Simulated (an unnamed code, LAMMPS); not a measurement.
# Glassy 67P2O5-33MgO (mol %) (80 atoms): cheaper and dearer calculations compared, part 2 of 2

Aim: see how far forces, energy, pressure and gap of glassy 67P2O5-33MgO (mol %) (80 atoms) move when the settings change, and what each change costs. A setting counts as converged where the r.m.s. difference of forces stays under 1 % of the r.m.s. force.

unnamed code; Kohn-Sham DFT, PBE, PAW (set soft_2), plane waves.

The cell: 20 P, 5 Mg and 55 O. The quench rate of 25 K/ps far exceeds what a furnace or splat quench reaches. The starting topology of bonds comes from the classical model. Sampling is at Γ alone, for a cell whose shortest periodic width is 10 Å.

So far, gap on the k-mesh (eV): step 10 (what the reference run shows) 1.86. Also density (g/cm³): step 10 2.73.

### 11. Structure statistics

These statistics describe the geometry on which the runs were made.

Density 2.73 g/cm³, 12.32 Å³ an atom.

Pair distribution functions g(r), in bins of 0.2 Å:

| r (Å) | total | O-O | O-P | O-Mg | P-P | P-Mg | Mg-Mg |
| --- | --- | --- | --- | --- | --- | --- | --- |
| 1.40 | 1.12 | 0.00 | 3.27 | 0.00 | 0.00 | 0.00 | 0.00 |
| 1.60 | 3.03 | 0.00 | 8.85 | 0.00 | 0.00 | 0.00 | 0.00 |
| 1.80 | 0.08 | 0.00 | 0.12 | 0.41 | 0.00 | 0.00 | 0.00 |
| 2.00 | 0.45 | 0.00 | 0.09 | 4.91 | 0.00 | 0.00 | 0.00 |
| 2.20 | 0.22 | 0.20 | 0.00 | 1.50 | 0.00 | 0.00 | 0.00 |
| 2.40 | 1.52 | 2.98 | 0.06 | 0.99 | 0.00 | 0.00 | 0.00 |
| 2.60 | 1.11 | 2.27 | 0.05 | 0.21 | 0.00 | 0.00 | 0.00 |
| 2.80 | 0.56 | 0.89 | 0.27 | 0.18 | 0.00 | 0.47 | 4.22 |
| 3.00 | 0.67 | 0.93 | 0.12 | 0.17 | 2.33 | 0.44 | 3.32 |
| 3.20 | 0.94 | 0.92 | 0.49 | 0.55 | 3.15 | 2.98 | 0.00 |
| 3.40 | 0.92 | 0.91 | 1.07 | 0.13 | 0.16 | 3.40 | 0.00 |
| 3.60 | 0.96 | 0.68 | 1.55 | 0.66 | 0.15 | 1.22 | 0.00 |
| 3.80 | 1.18 | 0.50 | 2.34 | 1.17 | 0.39 | 0.28 | 0.00 |
| 4.00 | 1.40 | 1.07 | 1.75 | 2.05 | 1.58 | 0.50 | 0.00 |
| 4.20 | 1.09 | 0.89 | 1.22 | 1.53 | 1.56 | 0.67 | 0.00 |
| 4.40 | 0.98 | 0.81 | 0.91 | 1.61 | 1.62 | 1.40 | 0.00 |
| 4.60 | 1.08 | 1.33 | 0.72 | 1.15 | 1.29 | 0.75 | 1.47 |
| 4.80 | 1.09 | 1.53 | 0.72 | 0.56 | 0.92 | 0.52 | 0.00 |

Bonds by pair of elements; cutoffs follow the first minimum of g(r), held within bounds set by covalent radii, and pairs that aren't listed don't count as bonded:

| pair A-B | cutoff (Å) | bonds | mean length (Å) | spread (Å) | shortest (Å) | B about A | A about B |
| --- | --- | --- | --- | --- | --- | --- | --- |
| O-P | 1.93 | 82 | 1.55 | 0.064 | 1.46 | 1.49 | 4.1 |
| O-Mg | 2.75 | 25 | 2.13 | 0.184 | 1.88 | 0.455 | 5 |

How many atoms have how many bonded neighbours:

| element | mean | 1 | 2 | 3 | 4 | 5 | 6 |
| --- | --- | --- | --- | --- | --- | --- | --- |
| Mg | 5 | 0 | 0 | 0 | 1 | 3 | 1 |
| O | 1.95 | 8 | 42 | 5 | 0 | 0 | 0 |
| P | 4.1 | 0 | 0 | 0 | 18 | 2 | 0 |

Oxygen atoms by the number of network formers (Si, P, Ge, B, Al, As, Ga) bound to them:

| network formers bound to O | O atoms | per cent |
| --- | --- | --- |
| 0 | 0 | 0 |
| 1 | 28 | 50.9 |
| 2 | 27 | 49.1 |

Network units: each former by its oxygen neighbours and how many of them bridge to another former:

| former | O neighbours | bridging O | atoms |
| --- | --- | --- | --- |
| P | 4 | 1 | 1 |
| P | 4 | 2 | 10 |
| P | 4 | 3 | 5 |
| P | 4 | 4 | 2 |
| P | 5 | 5 | 2 |

Rings of the network by King's shortest-path rule, up to 12 atoms, one path for each pair of neighbours; H, halogens, alkali and alkaline-earth atoms are left out, and the last column divides by all other atoms, bonded or not:

| ring size (atoms) | rings | per network atom |
| --- | --- | --- |
| 8 | 2 | 0.027 |

First main peaks of g(r), for some of the pairs, lie near 2.5 Å (O-O), 1.5 Å (O-P), 2.0 Å (O-Mg), 3.1 Å (P-P) and 3.3 Å (P-Mg). Counting bonds as in the table, 60 % of Mg atoms have 5, 76 % of O atoms have 2 and 90 % of P atoms have 4 bonded neighbours. 49 % of the oxygens bridge two formers (P) and 51 % are non-bridging. The commonest P unit has 4 oxygens, 2 of them shared with other formers (10 of 20 atoms). All rings counted have 8 atoms.

Local excerpt of 14 atoms (numbers count through the whole input) about O60, which has 1 bonded neighbour where the commonest count for O is 2; x, y, z are measured from there.

| atom | x | y | z | distance (Å) | bonds | Löwdin charge (e) | Fx | Fy | Fz (eV/Å) |
| --- | --- | --- | --- | --- | --- | --- | --- | --- | --- |
| O60 | 0.00 | 0.00 | 0.00 | 0.00 | 1 | -0.82 | -0.18 | 0.65 | 0.48 |
| P16 | 0.74 | 0.21 | 1.27 | 1.49 | 4 | 2.18 | -0.46 | -1.95 | -3.43 |
| P19 | -1.66 | -1.63 | -0.60 | 2.40 | 4 | 2.19 | 0.24 | 0.39 | 1.23 |
| O77 | 1.97 | 1.15 | 0.78 | 2.41 | 2 | -0.73 | 1.10 | 0.16 | 0.22 |
| O26 | 1.21 | -1.12 | 1.84 | 2.47 | 2 | -0.92 | 0.01 | 0.16 | 0.75 |
| O39 | -2.08 | -0.36 | -1.36 | 2.51 | 2 | -0.72 | 0.25 | -0.31 | -0.60 |
| O55 | 0.04 | 1.06 | 2.37 | 2.60 | 2 | -0.73 | -0.63 | 0.26 | 1.15 |
| O54 | -1.94 | -1.56 | 0.89 | 2.64 | 3 | -0.99 | -0.64 | 0.14 | 1.40 |
| O36 | -0.47 | -2.55 | -0.68 | 2.68 | 2 | -0.89 | 0.81 | -0.48 | -1.33 |
| O40 | -1.71 | 2.03 | -1.10 | 2.87 | 2 | -0.72 | -0.30 | -2.48 | -1.44 |
| O78 | -0.09 | 3.01 | 0.38 | 3.03 | 1 | -0.91 | -0.94 | 0.34 | -0.15 |
| O38 | 1.17 | -0.20 | -2.86 | 3.10 | 2 | -0.72 | -1.21 | -0.90 | 1.36 |
| Mg21 | -0.18 | -2.84 | 1.65 | 3.29 | 6 | 1.64 | 0.12 | 1.02 | -1.36 |
| O47 | 2.46 | -1.79 | -1.29 | 3.31 | 2 | -0.70 | -1.42 | -1.48 | 2.15 |

The column of bonds counts only the pairs O-P within 1.93 Å, O-Mg within 2.75 Å; other neighbours, such as metal atoms beside each other in a compound, aren't counted, and periodic images can show an atom twice.

### 12. Summary of results

```yaml
free_energy_per_atom: -699.5135 eV/atom
pressure: 3.464 GPa
r_m_s_force_component: 1.541 eV/Å
spacing_of_highest_filled_and_lowest_empty_level: 1.863 eV
wall_time_of_the_6_dft_runs: 11 min
```

In words: Tightening the reference moves its forces by 0.069 % with a cutoff of 500 eV, within the tolerance. No finished run tests a denser k-mesh on its own, so convergence there is open. Among the changes of functional, dispersion, potentials or spin set against this reference, functional PBE0 moves the forces most, by 329 meV/Å r.m.s. (21 %). The gap changes by +2.59 eV with PBE0.

The highest filled and lowest empty levels differ by 1.86 eV (at Γ alone); a semilocal functional tends to put such gaps too low. In a disordered cell it changes from sample to sample, and tail or defect levels can set it. Counting bonds as in the table, 60 % of Mg atoms have 5, 76 % of O atoms have 2 and 90 % of P atoms have 4 bonded neighbours. 49 % of the oxygens bridge two formers (P) and 51 % are non-bridging.

Caveats: The force components of 1.5 eV/Å r.m.s. hold both thermal displacement and the mismatch between the potential that made the cell and DFT. The stress is far from hydrostatic: its diagonal is 6.7, 2.4, 1.2 GPa, compression counted positive. The pressure of 3.5 GPa is that of one thermal frame, in which the classical model's bond lengths enter as well as the volume, without the kinetic term.

Measured cost of this study's runs, whether or not they are used above (MgP4O11, 80 atoms), on shared hosts:

| program | run | level | k-mesh | cutoff | hardware | wall time |
| --- | --- | --- | --- | --- | --- | --- |
| unnamed code | SCF and DOS | PBE | 1×1×1 | 420 eV | 4 threads of Arm Neoverse V1 | 18 s |
| unnamed code | SCF and DOS | r2SCAN | 1×1×1 | 500 eV | 4 threads of Arm Neoverse V1 | 43 s |
| unnamed code | SCF and DOS | PBE | 1×1×1 | 500 eV | 4 threads of Arm Neoverse V1 | 20 s |
| unnamed code | SCF and DOS | PBE0 | 1×1×1 | 420 eV | 4 threads of Arm Neoverse V1 | 3.3 min |
| unnamed code | SCF and DOS | HSE06 | 1×1×1 | 420 eV | 4 threads of Arm Neoverse V1 | 3.4 min |
| unnamed code | SCF (altered settings) | PBE | 1×1×1 | 420 eV | 4 threads of Arm Neoverse V1 | 2.5 min |

[Logs are printed without paths, hosts, clocks, repeated set-up lines and the standing remarks that a program may print on its own settings, such as how far it seeks lower states.]

[Hosts, paths, dates, database ids (printed as entryN), source tags and the programs' standing remarks are cut or masked in the printed files.]
